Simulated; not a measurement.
Computed results, one entry a study.

## Work function of K(110): what the settings cost and change

The cell holds 7 atoms: 7 K. Cell: a = 4.529 Å, b = 4.529 Å, c = 40.189 Å, α = 90.0°, β = 90.0°, γ = 70.5°. Vacuum lies along c.

```xyz
7
Lattice="3.6982 -2.6150 0.0000 3.6982 2.6150 0.0000 0.0000 0.0000 40.1890" Properties=species:S:1:pos:R:3
K     0.0000    0.0000    9.0000
K     3.6982    0.0000   12.6982
K     0.0000    0.0000   16.3963
K     3.6982    0.0000   20.0945
K     0.0000    0.0000   23.7927
K     3.6982    0.0000   27.4908
K     0.0000    0.0000   31.1890
```

```
method                                     : plane-wave DFT, PBE, built-in PAW
program                                    : unnamed code
settings of one run                        : metal K, face 110, setting cutoff 200 eV
cost                                       : 13 runs, 11 min in all on 2 threads of Intel Xeon 6975P-C (Granite Rapids), shared host (the runs of this entry)
notes                                      : The program’s warnings: cutoff below recommended and xc potential rough in thin density. Against the finest mesh, 15 points along a, the coarser ones are off by -0.07 (2), +0.01 (3) and -0.01 (7) eV. The ladder’s slabs use the tabulated experimental lattice constant (two decimals; a low-temperature value for the alkali metals).
work function, cutoff 420 eV               : 2.391 eV
work function, cutoff 600 eV               : 2.391 eV
work function, mesh 2x2                    : 2.318 eV
work function, fermi_dirac smearing 0.3 eV : 2.572 eV
```

The run at the highest cutoff gives 2.39 eV, and the settings tried spread the value from 2.32 to 2.57 eV. Against 600 eV, a cutoff of 200 eV is off by +0.014 eV.

## Work function of Mo(110): what the settings cost and change

The cell holds 7 atoms: 7 Mo. Cell: a = 2.728 Å, b = 2.728 Å, c = 31.364 Å, α = 90.0°, β = 90.0°, γ = 70.5°. Vacuum lies along c.

```
method                       : plane-wave DFT, PBE, built-in PAW
program                      : unnamed code
settings of one run          : metal Mo, face 110, setting cutoff 200 eV
cost                         : 13 runs, 14 min in all on 2 threads of Intel Xeon 6975P-C (Granite Rapids), shared host (the runs of this entry)
notes                        : The program’s warnings: cutoff below recommended, vacuum density over bound and xc potential rough in thin density. Against the finest mesh, 24 points along a, the coarser ones are off by +0.27 (3), -0.08 (5) and -0.01 (11) eV. The program marks the value as in doubt in “cutoff 200 eV”. The ladder’s slabs use the tabulated experimental lattice constant (two decimals; a low-temperature value for the alkali metals).
work function, cutoff 420 eV : 4.660 eV
work function, cutoff 600 eV : 4.660 eV
work function, mesh 3x3      : 4.931 eV
work function, mesh 5x5      : 4.584 eV
```

The run at the highest cutoff gives 4.66 eV, and the settings tried spread the value from 4.58 to 4.93 eV. Against 600 eV, a cutoff of 200 eV is off by +0.170 eV.

**Work function of Cr(110): what the settings cost and change**

The cell holds 7 atoms: 7 Cr. Cell: a = 2.494 Å, b = 2.494 Å, c = 30.219 Å, α = 90.0°, β = 90.0°, γ = 70.5°. Vacuum lies along c.

```
Cr
1.0
     2.03647   -1.44000    0.00000
     2.03647    1.44000    0.00000
     0.00000    0.00000   30.21881
Cr
7
Direct
  0.00000 0.00000 0.29783
  0.50000 0.50000 0.36522
  0.00000 0.00000 0.43261
  0.50000 0.50000 0.50000
  0.00000 0.00000 0.56739
  0.50000 0.50000 0.63478
  0.00000 0.00000 0.70217
```

```
method                                     : plane-wave DFT, PBE, built-in PAW
program                                    : unnamed code
settings of one run                        : metal Cr, face 110, setting cutoff 200 eV
cost                                       : 13 runs, 14 min in all on 2 threads of Intel Xeon 6975P-C (Granite Rapids), shared host (the runs of this entry)
notes                                      : The program’s warnings: cutoff below recommended, vacuum density over bound and xc potential rough in thin density. Against the finest mesh, 26 points along a, the coarser ones are off by +0.01 (3), +0.01 (6) and +0.01 (11) eV. The program marks the value as in doubt in “cutoff 200 eV”. The ladder’s slabs use the tabulated experimental lattice constant (two decimals; a low-temperature value for the alkali metals). The main runs have no spin polarisation; a magnetic state could lie lower and would change these results.
work function, cutoff 200 eV               : 5.276 eV
work function, cutoff 420 eV               : 4.880 eV
work function, cutoff 600 eV               : 4.880 eV
work function, fermi_dirac smearing 0.3 eV : 4.867 eV
```

The run at the highest cutoff gives 4.88 eV, and the settings tried spread the value from 4.87 to 5.28 eV. Against 600 eV, a cutoff of 200 eV is off by +0.395 eV.

**Work function of Cu(100): what the settings cost and change**

The cell holds 7 atoms: 7 Cu. Its edges and angles: a = 2.553 Å, b = 2.553 Å, c = 28.830 Å, α = 90.0°, β = 90.0°, γ = 90.0°. Vacuum lies along c.

```
method                       : plane-wave DFT, PBE, built-in PAW
program                      : unnamed code
settings of one run          : metal Cu, face 100, setting cutoff 200 eV
cost                         : 13 runs, 10 min in all on 2 threads of Intel Xeon 6975P-C (Granite Rapids), shared host (the runs of this entry)
notes                        : The program’s warnings: cutoff below recommended, model core unresolved on the dense grid and vacuum density over bound. Against the finest mesh, 24 points along a, the coarser ones are off by -0.03 (3), -0.09 (5) and -0.01 (11) eV. The program marks the value as in doubt in “cutoff 200 eV”. The ladder’s slabs use the tabulated experimental lattice constant (two decimals; a low-temperature value for the alkali metals).
work function, cutoff 200 eV : 5.217 eV
work function, cutoff 420 eV : 4.541 eV
work function, cutoff 600 eV : 4.540 eV
work function, mesh 5x5      : 4.461 eV
```

The run at the highest cutoff gives 4.54 eV, and the settings tried spread the value from 4.46 to 5.22 eV. Against 600 eV, a cutoff of 200 eV is off by +0.677 eV.

[Logs are printed without paths, hosts, clocks, repeated set-up lines and the standing remarks that a program may print on its own settings, such as how far it seeks lower states.]

[Hosts, paths, dates, database ids (printed as entryN), source tags and the programs' standing remarks are cut or masked in the printed files.]

[Maps of the electrostatic potential energy from the program leave out the sawtooth potential of an applied field or a dipole correction, so their vacuum need not be flat; planar profiles and work functions include it.]
